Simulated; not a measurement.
# What other settings do to the phonons of SrCaH2Br2 (built on the sites of a database entry of CaHBr), part 2 of 2

Which inputs matter for the phonons of SrCaH2Br2 (built on the sites of a database entry of CaHBr), and which break the run?

DFT PBEsol, scalar-relativistic, plane waves, PAW.

So far. Step 2 (Linear response at the zone centre): Before it was imposed, the acoustic sum rule was missed by 1.3e-4 eV/Å² and the charge sum rule by 0.0029 e. Small misses are needed for a sound result but don't prove that mesh and cutoff are converged. The lowest optical mode is real, 91.0 cm⁻¹.

The structure was built from a prototype and need not be the compound's stable phase.

### Step 3. Phonons on a q mesh

The mesh has a single point along some directions, so zone-edge points there are not solved. Linear response on a 2×2×1 q mesh gives force constants as far as a supercell of that size would, and the tensors from the zone-centre run are typed in so that the long-range dipole term is interpolated apart.

The input, input.yaml:

```yaml
crystal:
  lattice:
    - [4.0268174854, 0.0, 0.0]
    - [0.0, 4.0268174854, 0.0]
    - [0.0, 0.0, 7.2272374249]
  atoms:
    - { symbol: Sr, position: [0.0, 0.5, 0.1828574892] }
    - { symbol: Ca, position: [0.5, 0.0, 0.8210601517] }
    - { symbol: H, position: [0.0, 0.0, -0.0085810047] }
    - { symbol: H, position: [0.5, 0.5, -0.0085810047] }
    - { symbol: Br, position: [0.0, 0.5, 0.6614129652] }
    - { symbol: Br, position: [0.5, 0.0, 0.3518314034] }
kpoints:
  mp_grid: { grid: [6, 6, 4] }
hamiltonian:
  xc: pbesol
scf:
  occupations: { method: fixed }
output:
  eigenvalues: true
phonons:
  method: dfpt
  qmesh: [2, 2, 1]
  temperatures: { t_max: 1000, t_step: 50 }
  qpath:
    path:
      - [[0.0, 0.0, 0.0], [0.0, 0.5, 0.0], [0.5, 0.5, 0.0], [0.0, 0.0, 0.0], [0.0, 0.0, 0.5], [0.0, 0.5, 0.5], [0.5, 0.5, 0.5], [0.0, 0.0, 0.5]]
      - [[0.0, 0.5, 0.0], [0.0, 0.5, 0.5]]
      - [[0.5, 0.5, 0.0], [0.5, 0.5, 0.5]]
    npoints: 10
  non_analytic_term:
    high_frequency_dielectric_tensor: [[4.249, 0.0, 0.0], [0.0, 4.249, 0.0], [0.0, 0.0, 4.3187]]
    born_effective_charges:
      - { species: Sr, tensor: [[2.2092, 0.0, 0.0], [0.0, 2.2092, 0.0], [0.0, 0.0, 2.268]] }
      - { species: Ca, tensor: [[2.4047, 0.0, 0.0], [0.0, 2.4047, 0.0], [0.0, 0.0, 2.2056]] }
      - { species: H, tensor: [[-1.0014, 0.0, 0.0], [0.0, -0.9482, 0.0], [0.0, 0.0, -0.9567]] }
      - { species: H, tensor: [[-0.9482, 0.0, 0.0], [0.0, -1.0014, 0.0], [0.0, 0.0, -0.9567]] }
      - { species: Br, tensor: [[-1.3751, 0.0, 0.0], [0.0, -1.3751, 0.0], [0.0, 0.0, -1.2867]] }
      - { species: Br, tensor: [[-1.2892, 0.0, 0.0], [0.0, -1.2892, 0.0], [0.0, 0.0, -1.2734]] }
    source: "zone-centre run at this cell"
```

Started as:

```sh
> dft run input.yaml --threads 8 --pin off --max-ram 14336MiB --backend cpu --events-out ev --progress --plain --runs-dir out
```

Numbers of over 12 decimals in the logs are rounded to 6 here.

What it wrote:

```text
Warning: phonons: the dynamical matrix that this run interpolates holds no multipole term above the dipole-dipole one, and a site of this crystal is no centre of inversion, so its interpolated transverse optical and acoustic branches and sound speeds can stay off near Gamma, and the density of states and the thermodynamics with them. What a run solves at a wave vector of phonons.qpoints, Gamma apart, where the deck admits one, is free of this, and under fd what a larger phonons.supercell samples
[...]
Crystal: 6 atoms, lattice volume = 117.192 Å³
Basis set: ecut = 420 eV, 2313 PW (Γ), exchange–correlation on 60×60×100 points (8 copies of the dense FFT grid, shifted against one another)
Bands: 24, of which v1, the nominal top of the filled ones, is band 18 counted from 1 (17 counted from 0)
Symmetry: 8 space group operations
k-points: 30 of 144 (time reversal used)
[...]
SCF iter   1: F=—  HF=-10798.505212 eV  |F-HF|=—  |Δ(HF+E_count)|=         —  Δρ=5.12e-3  dr2=2.81e-2  ethr=1.77e-3  ⟨swp⟩=6.0  Hψ=3254  notcnv=0  defer=107
[...]
SCF iter   9: F=-10798.499916 eV  HF=-10798.499916 eV  |F-HF|=0.00e0  |Δ(HF+E_count)|=  1.64e-11  Δρ=4.38e-8  dr2=2.46e-12  ethr=1.00e-12  ⟨swp⟩=17.9  Hψ=6191  notcnv=0
SCF 1 converged in 9 iterations: F = -10798.499916 eV  dr2 = 2.46e-12
[...]
NSCF: frozen V_eff on 30 k-points
[...]
DFPT response loops at q = (0, 0, 0) (fractional): preconditioner auto → Resta (q_TF=auto, 2.241 Å⁻¹)  ε∞=4.2 (no band partly filled); β = 1.00, the filter's whole step (`scf.mixing.beta` (0.50) is not read by the response loops at its default; to damp them type it under 1.00, their step now; it binds the ground state too); Broyden in place of MSR1
[...]
SCF converged after 9 iterations
Free energy (F): -10798.499916 eV
[...]
Internal energy: -10798.499916 eV  (E = F + TS)
E sigma→0 (E₀):  -10798.499916 eV
Fermi energy:    5.284208 eV
[...]
--- Band table (eV; the first three rows and the last of 30) ---
  k-point 0: bands = [... 14 lower, 4.0125, 4.1839, 4.1839, 4.7525, 9.1265, 9.6214, 10.2968, 10.2968, ... 2 higher]
  k-point 1: bands = [... 14 lower, 4.1974, 4.1974, 4.7628, 4.7968, 8.9176, 9.6521, 10.3091, 10.3091, ... 2 higher]
  k-point 2: bands = [... 14 lower, 4.2105, 4.2105, 4.7731, 5.2842, 8.7550, 9.4098, 10.3225, 10.3225, ... 2 higher]
  k-point 29: bands = [... 14 lower, 3.2115, 3.2115, 4.3810, 4.3810, 10.0396, 10.5055, 11.1800, 11.8403, ... 2 higher]
--- Phonons (Γ-DFPT): 11 representative perturbations + reference (Σ response iterations 33) ---
  ASR residual: 4.880e-5 → 0.000e0 eV/Å²; symmetrization residual: 8.588e-7 eV/Å²
  ASR residual per site (eV/Å²): 4.88e-5 2.35e-5 6.20e-6 6.20e-6 2.41e-6 1.54e-5
[...]
--- Phonons (arbitrary-q DFPT): 3 irreducible q on the 2×2×1 mesh ---
  q = [0.0000, 0.0000, 0.0000] (star 1, of the zone-centre solve; hermiticity 3.39e-7, symmetrization 2.53e-14): -0.00 -0.00 0.00 90.96 90.96 96.06 98.13 126.09 126.09 151.85 151.85 176.96 741.19 741.19 865.32 909.76 909.76 942.06
  q = [0.0000, -0.5000, 0.0000] (star 2, 18 solved perturbations on 48 of 144 k-point pairs; hermiticity 1.32e-7, symmetrization 1.60e-14): 61.07 62.60 84.84 100.76 106.00 110.43 114.45 129.56 131.34 134.89 175.06 213.88 759.71 839.64 878.40 880.60 895.91 948.43
  q = [-0.5000, -0.5000, 0.0000] (star 1, 11 solved perturbations in 456 linear systems a pass and spin channel, the states on 48 of 144 k-point pairs; hermiticity 1.41e-7, symmetrization 2.03e-13): 82.93 84.63 84.63 86.49 104.27 114.46 114.46 130.24 149.67 149.67 186.52 186.52 674.43 858.32 858.32 860.65 923.56 991.08
  sum rule: each row above includes the acoustic sum rule's correction from the zone centre's row sums; it moved no ω² by more than (1.29 cm⁻¹)²
  mesh force constants: q→R imaginary residual 0.00e0; ASR residual 4.880e-5 → 0.000e0 eV/Å²; symmetrization residual 2.665e-15 eV/Å²
  interpolated dispersion: 94 rows × 18 modes
  density of states and harmonic sums: on the 16×16×9 q-mesh, interpolated from the force constants of a 2×2×1 supercell (with the dipole–dipole term of supplied tensors)
  largest difference from the sums on the solved wave vectors: F 1.69e-1 eV, S 2.34e-4 and C_V 6.39e-5 eV/K
  zero-point energy: 0.408937 eV/cell   skipped modes (ω ≤ 0): 3   left out of the sums: 7.23e-5 of the cell's modes: C_V's classical limit lies that fraction below 3 k_B per atom; for a crystal, a wire or a layer, F and S can be off by more, and a phonons.interpolated_qmesh denser along its periods is the remedy for the sampling
```

Elapsed: 61 s, on 8 threads of Arm Neoverse V2, shared host; peak memory 0.82 GiB; 7.6 min of CPU time.

Numbers from this step:

* sum-rule residual before enforcement: 4.88e-5 eV/Å²
* lowest mode on the q mesh (acoustic modes at Γ apart): 61.07 cm⁻¹
* highest frequency at a solved wavevector (no LO-TO term at Γ): 991.1 cm⁻¹

Frequencies (cm⁻¹) solved at each irreducible wavevector; negative means imaginary. Frequencies by wavevector, by row:

```tsv
q in reciprocal lattice units	star	mode 1	mode 2	mode 3	mode 4	mode 16	mode 17	mode 18
0 0 0	1	0	0	0	91	909.8	909.8	942.1
0 -0.5 0	2	61.1	62.6	84.8	100.8	880.6	895.9	948.4
-0.5 -0.5 0	1	82.9	84.6	84.6	86.5	860.6	923.6	991.1
```

Symmetry leaves 3 wavevectors to solve. The lowest mode among them, the acoustic zeros apart, lies at q = (0, -0.5, 0) and is real, 61.1 cm⁻¹.

### Step 4. Test: a smaller cell

The change under test: a smaller cell. A smaller cell should stiffen most modes. Against the base run the input also has its own field response in place of the typed tensors and a cap on SCF iterations.

The input, input.yaml:

```yaml
crystal:
  lattice:
    - [3.8254766111, 0.0, 0.0]
    - [0.0, 3.8254766111, 0.0]
    - [0.0, 0.0, 6.8658755537]
  atoms:
    - { symbol: Sr, position: [0.0, 0.5, 0.1828574892] }
    - { symbol: Ca, position: [0.5, 0.0, 0.8210601517] }
    - { symbol: H, position: [0.0, 0.0, -0.0085810047] }
    - { symbol: H, position: [0.5, 0.5, -0.0085810047] }
    - { symbol: Br, position: [0.0, 0.5, 0.6614129652] }
    - { symbol: Br, position: [0.5, 0.0, 0.3518314034] }
kpoints:
  mp_grid: { grid: [6, 6, 4] }
hamiltonian:
  xc: pbesol
scf:
  occupations: { method: fixed }
  max_iter: 60
output:
  eigenvalues: true
phonons:
  method: dfpt
  dielectric: true
  rigid_motions: translations
  qmesh: [2, 2, 1]
  temperatures: { t_max: 1000, t_step: 50 }
  qpath:
    path:
      - [[0.0, 0.0, 0.0], [0.0, 0.5, 0.0], [0.5, 0.5, 0.0], [0.0, 0.0, 0.0], [0.0, 0.0, 0.5], [0.0, 0.5, 0.5], [0.5, 0.5, 0.5], [0.0, 0.0, 0.5]]
      - [[0.0, 0.5, 0.0], [0.0, 0.5, 0.5]]
      - [[0.5, 0.5, 0.0], [0.5, 0.5, 0.5]]
    npoints: 10
```

What it wrote:

```text
[...]
Crystal: 6 atoms, lattice volume = 100.477 Å³
Basis set: ecut = 420 eV, 1951 PW (Γ), exchange–correlation on 60×60×96 points (8 copies of the dense FFT grid, shifted against one another)
Bands: 24, of which v1, the nominal top of the filled ones, is band 18 counted from 1 (17 counted from 0)
Symmetry: 8 space group operations
k-points: 76 of 144 (irreducible under 1 space group operation, time reversal used)
[...]
SCF iter   1: F=—  HF=-10798.095899 eV  |F-HF|=—  |Δ(HF+E_count)|=         —  Δρ=5.66e-3  dr2=2.73e-2  ethr=1.77e-3  ⟨swp⟩=6.0  Hψ=8228  notcnv=0  defer=269
[...]
SCF iter   9: F=-10798.090830 eV  HF=-10798.090830 eV  |F-HF|=7.46e-11  |Δ(HF+E_count)|=   1.05e-9  Δρ=5.42e-7  dr2=9.19e-11  ethr=1.00e-12  ⟨swp⟩=17.9  Hψ=16705  notcnv=0
SCF 1 converged in 9 iterations: F = -10798.090830 eV  dr2 = 9.19e-11
[...]
Bands: 19, of which v1, the nominal top of the filled ones, is band 18 counted from 1 (17 counted from 0)
k-points: 12 of 144 (time reversal used)
[...]
Eigensolver: Dense (12 Hₖ)
SCF iter   1: F=—  HF=-10798.085380 eV  |F-HF|=—  |Δ(HF+E_count)|=         —  Δρ=1.35e-4  dr2=4.18e-6  ethr=1.00e-1
[...]
SCF iter   4: F=-10798.085387 eV  HF=-10798.085387 eV  |F-HF|=8.45e-9  |Δ(HF+E_count)|=   4.21e-8  Δρ=3.10e-6  dr2=1.51e-8  ethr=6.87e-10
SCF 1 converged in 4 iterations: F = -10798.085387 eV  dr2 = 1.51e-8
[...]
SCF converged after 9 iterations
Free energy (F): -10798.090830 eV
[...]
Internal energy: -10798.090830 eV  (E = F + TS)
E sigma→0 (E₀):  -10798.090830 eV
Fermi energy:    7.222706 eV
[...]
--- Band table (eV; the first three rows and the last of 76) ---
  k-point 0: bands = [... 14 lower, 5.6833, 5.8755, 5.8755, 6.1307, 10.6735, 11.3206, 12.2509, 12.2509, ... 2 higher]
  k-point 1: bands = [... 14 lower, 5.8992, 5.8992, 6.1468, 6.6443, 10.3881, 11.6540, 12.2594, 12.2594, ... 2 higher]
  k-point 2: bands = [... 14 lower, 5.9221, 5.9221, 6.1632, 7.2227, 10.1758, 11.8780, 12.2700, 12.2700, ... 2 higher]
  k-point 75: bands = [... 14 lower, 4.7962, 4.7962, 5.9057, 5.9057, 12.2284, 12.8086, 13.4531, 14.1905, ... 2 higher]
[...]
ASR residual: 3.492e-4 → 0.000e0 eV/Å²; symmetrization residual: 8.010e-7 eV/Å²
  ASR residual per site (eV/Å²): 3.49e-4 5.01e-5 2.73e-4 2.73e-4 2.39e-4 1.18e-4
[...]
ε∞ (high-frequency dielectric tensor):
        4.611808    -0.000000     0.000000
       -0.000000     4.611808    -0.000000
        0.000000    -0.000000     4.758972
  ε⁰ (static dielectric tensor: ions relaxed, cell fixed):
        7.435889    -0.000000     0.000000
       -0.000000     7.435889    -0.000000
        0.000000    -0.000000     9.701937
  ε⁰ − ε∞ (ionic part):
        2.824081    -0.000000     0.000000
       -0.000000     2.824081    -0.000000
        0.000000    -0.000000     4.942965
[...]
Born effective charges Z* (e; rows j = field, columns β = displacement):
    site 0:
         2.09114   -0.00000    0.00000
        -0.00000    2.09114   -0.00000
         0.00000   -0.00000    2.22917
    site 1:
         2.30040   -0.00000    0.00000
        -0.00000    2.30040   -0.00000
         0.00000   -0.00000    2.18834
    site 2:
        -0.95111    0.00000   -0.00000
         0.00000   -0.91228   -0.00000
        -0.00000   -0.00000   -0.96100
    site 3:
        -0.91228    0.00000   -0.00000
         0.00000   -0.95111   -0.00000
        -0.00000   -0.00000   -0.96100
    site 4:
        -1.30908    0.00000   -0.00000
         0.00000   -1.30908    0.00000
        -0.00000    0.00000   -1.25717
    site 5:
        -1.21907    0.00000   -0.00000
         0.00000   -1.21907    0.00000
        -0.00000    0.00000   -1.23835
  Z* charge neutrality: 3.045e-3 e pre-enforcement
[...]
optical modes at Γ without the LO–TO term, one row a degenerate level:
      ω (cm⁻¹)  modes    IR ((D/Å)²/amu)
        110.95      2             0.0367
        127.45      1             2.8088
        130.36      1             0.1821
        178.19      2             5.0706
        202.66      1             0.4771
        205.01      2             0.4105
        912.82      2            59.6537
       1016.22      1             0.0000
       1055.82      2            24.5773
       1078.70      1            43.7706
  optical modes at Γ + LO–TO along q̂ = [1.0000, 0.0000, 0.0000]:
      ω (cm⁻¹)  modes    IR ((D/Å)²/amu)
        110.95      1             0.0184
        111.15      1             0.0053
        127.45      1             2.8088
[...]
optical modes at Γ + LO–TO along q̂ = [0.0000, 1.0000, 0.0000]:
      ω (cm⁻¹)  modes    IR ((D/Å)²/amu)
[...]
1078.70      1            43.7706
       1098.12      1            27.8167
  optical modes at Γ + LO–TO along q̂ = [0.0000, 0.0000, 1.0000]:
      ω (cm⁻¹)  modes    IR ((D/Å)²/amu)
        110.95      2             0.0367
        130.17      1             0.0006
        162.55      1             1.5999
        178.19      2             5.0706
        205.01      2             0.4105
        210.07      1             0.9170
        912.82      2            59.6537
       1016.22      1             0.0000
       1055.82      2            24.5773
       1166.67      1            44.7210
--- Phonons (arbitrary-q DFPT): 3 irreducible q on the 2×2×1 mesh ---
[...]
interpolated dispersion: 94 rows × 18 modes
[...]
```

Wall time 69 s (8 threads); peak memory 1.1 GiB; 8.3 min of CPU time.

The run finished. A setting was moved off its sound value on purpose, so it serves as a test and not as the result.

The fault put into the input: a cell 5 % too short on each side.

### Step 5. Test: cold smearing 0.2 eV

The change under test: cold smearing 0.2 eV. Smearing changes how the states near the Fermi level or the gap screen a displacement. Against the base run the input also has no typed dielectric and Born tensors.

Changes to input.yaml since step 4:

```diff
@@ -2,5 +2,5 @@
   lattice:
-    - [3.8254766111, 0.0, 0.0]
-    - [0.0, 3.8254766111, 0.0]
-    - [0.0, 0.0, 6.8658755537]
+    - [4.0268174854, 0.0, 0.0]
+    - [0.0, 4.0268174854, 0.0]
+    - [0.0, 0.0, 7.2272374249]
   atoms:
@@ -17,4 +17,3 @@
 scf:
-  occupations: { method: fixed }
-  max_iter: 60
+  occupations: { method: cold, width: 0.2 }
 output:
@@ -23,4 +22,2 @@
   method: dfpt
-  dielectric: true
-  rigid_motions: translations
   qmesh: [2, 2, 1]
```

What it wrote:

```text
[...]
Crystal: 6 atoms, lattice volume = 117.192 Å³
Basis set: ecut = 420 eV, 2313 PW (Γ), exchange–correlation on 60×60×100 points (8 copies of the dense FFT grid, shifted against one another)
Bands: 24, of which v1, the nominal top of the filled ones, is band 18 counted from 1 (17 counted from 0)
Symmetry: 8 space group operations
k-points: 30 of 144 (time reversal used)
[...]
SCF iter   1: F=—  HF=-10798.505538 eV  |F-HF|=—  |Δ(HF+E_count)|=         —  Δρ=5.10e-3  dr2=2.76e-2  ethr=1.77e-3  ⟨swp⟩=8.8  Hψ=4439  notcnv=0
[...]
SCF iter   9: F=-10798.499916 eV  HF=-10798.499916 eV  |F-HF|=1.82e-12  |Δ(HF+E_count)|=  5.82e-11  S|Δr|=    0.00e0  Δρ=7.18e-8  dr2=6.61e-12  ethr=1.00e-12  ⟨swp⟩=12.1  Hψ=5046  notcnv=0
SCF 1 converged in 9 iterations: F = -10798.499916 eV  dr2 = 6.61e-12
[...]
SCF converged after 9 iterations
Stability not checked: this state was not tested for a lower state beside it, because cold or Methfessel-Paxton smearing, or corrected tetrahedra, fill the levels in a way that the test cannot read (fill_not_monotonic; see scf.lower_state_search)
Free energy (F): -10798.499916 eV
[...]
Internal energy: -10798.499916 eV  (E = F + TS)
E sigma→0 (E₀):  -10798.499916 eV
Fermi energy:    7.159963 eV
Step filling:    the computed levels leave a gap of 3.4708 eV = 17.4 smearing widths at the electron count; against every level under it full and every level over it empty, smearing changes F+E_penalty+E_count by +7.17e-37 meV and its σ→0 estimate by -1.06e-33 meV
[...]
--- Band table (eV; the first three rows and the last of 30) ---
  k-point 0: bands = [... 14 lower, 4.0125, 4.1839, 4.1839, 4.7525, 9.1265, 9.6214, 10.2968, 10.2968, ... 2 higher]
  k-point 1: bands = [... 14 lower, 4.1974, 4.1974, 4.7628, 4.7968, 8.9176, 9.6521, 10.3091, 10.3091, ... 2 higher]
  k-point 2: bands = [... 14 lower, 4.2105, 4.2105, 4.7731, 5.2842, 8.7550, 9.4098, 10.3225, 10.3225, ... 2 higher]
  k-point 29: bands = [... 14 lower, 3.2115, 3.2115, 4.3810, 4.3810, 10.0396, 10.5055, 11.1800, 11.8403, ... 2 higher]
[...]
ASR residual: 1.488e-4 → 0.000e0 eV/Å²; symmetrization residual: 8.660e-7 eV/Å²
  ASR residual per site (eV/Å²): 1.49e-4 3.66e-5 9.15e-6 9.15e-6 1.58e-5 2.30e-5
[...]
--- Phonons (arbitrary-q DFPT): 3 irreducible q on the 2×2×1 mesh ---
[...]
interpolated dispersion: 93 rows × 18 modes
[...]
zero-point energy: 0.406258 eV/cell   skipped modes (ω ≤ 0): 43, of them read as no rigid motion or as one in doubt: 40 (1.771e-1 modes/cell left out, lowest -50.72 cm⁻¹)   left out of the sums: 9.91e-3 of the cell's modes: C_V's classical limit lies that fraction below 3 k_B per atom; for a crystal, a wire or a layer, F and S can be off by more, and a phonons.interpolated_qmesh denser along its periods is the remedy for the sampling
```

It took 58 s on 8 threads; peak memory 0.82 GiB.

Numbers from this step:

- sum-rule residual before enforcement: 1.49e-4 eV/Å²

Frequencies (cm⁻¹) solved at each irreducible wavevector; negative means imaginary. Frequencies by wavevector, by row:

```tsv
q in reciprocal lattice units	star	mode 1	mode 2	mode 3	mode 4	mode 16	mode 17	mode 18
0 0 0	1	0	0	0	91	909.8	909.8	942.1
0 -0.5 0	2	61.1	62.6	84.8	100.8	880.6	895.9	948.4
-0.5 -0.5 0	1	82.9	84.6	84.6	86.5	860.6	923.6	991.1
```

Without the LO-TO term. Patterns of degenerate modes are one choice out of their space. Modes at Γ, with each element's share of the kinetic energy:

```tsv
mode	frequency (cm⁻¹)	symmetry	Sr %	Ca %	H %	Br %
1	0.0	acoustic	30	14	1	55
2	0.0	acoustic	30	14	1	55
3	0.0	acoustic	30	14	1	55
4	91.0	E	19	4	0	77
5	91.0	E	19	4	0	77
6	96.1	A1	47	6	0	47
7	98.1	A1	0	20	0	79
8	126.1	E	14	42	1	43
9	126.1	E	14	42	1	43
10	151.8	E	35	40	0	25
11	151.8	E	35	40	0	25
12	177.0	A1	22	59	0	19
13	741.2	E	0	1	99	0
14	741.2	E	0	1	99	0
15	865.3	B1	0	0	100	0
16	909.8	E	0	0	100	0
17	909.8	E	0	0	100	0
18	942.1	A1	0	0	99	0
```

With cold smearing 0.2 eV the modes on the same q mesh, paired by rank, move by less than 0.1 cm⁻¹. The gap is many times the width, so the smearing changes the occupations by next to nothing.

### Step 6. Summary of results

| Quantity | Value |
| --- | --- |
| highest optical mode at the zone centre (no LO-TO term), base | 942 cm⁻¹ |
| lowest optical zone-centre mode, base | 91.0 cm⁻¹ |
| highest optical mode at the zone centre (no LO-TO term), cold smearing 0.2 eV | 942 cm⁻¹ |
| lowest optical zone-centre mode, cold smearing 0.2 eV | 91.0 cm⁻¹ |

What this shows: Of the tests that ran, the largest move (192.7 cm⁻¹) comes with a smaller cell. With a smaller cell the modes on the same q mesh, paired by rank, move by up to 192.7 cm⁻¹, and the result is not to be trusted. With cold smearing 0.2 eV the modes on the same q mesh, paired by rank, move by less than 0.1 cm⁻¹. The gap is many times the width, so the smearing changes the occupations by next to nothing. The q mesh is too sparse to interpolate, so only the solved wavevectors are given. The program warns that the interpolation holds no quadrupole term, so branches close to Γ can be off in this crystal. The starting cell was built on a prototype and not taken from a measurement, so the phase need not exist. These are harmonic frequencies at zero temperature: anharmonic shifts, linewidths and thermal expansion are left out.

[Logs are printed without paths, hosts, clocks, repeated set-up lines and the standing remarks that a program may print on its own settings, such as how far it seeks lower states.]

[Hosts, paths, dates, database ids (printed as entryN), source tags and the programs' standing remarks are cut or masked in the printed files.]
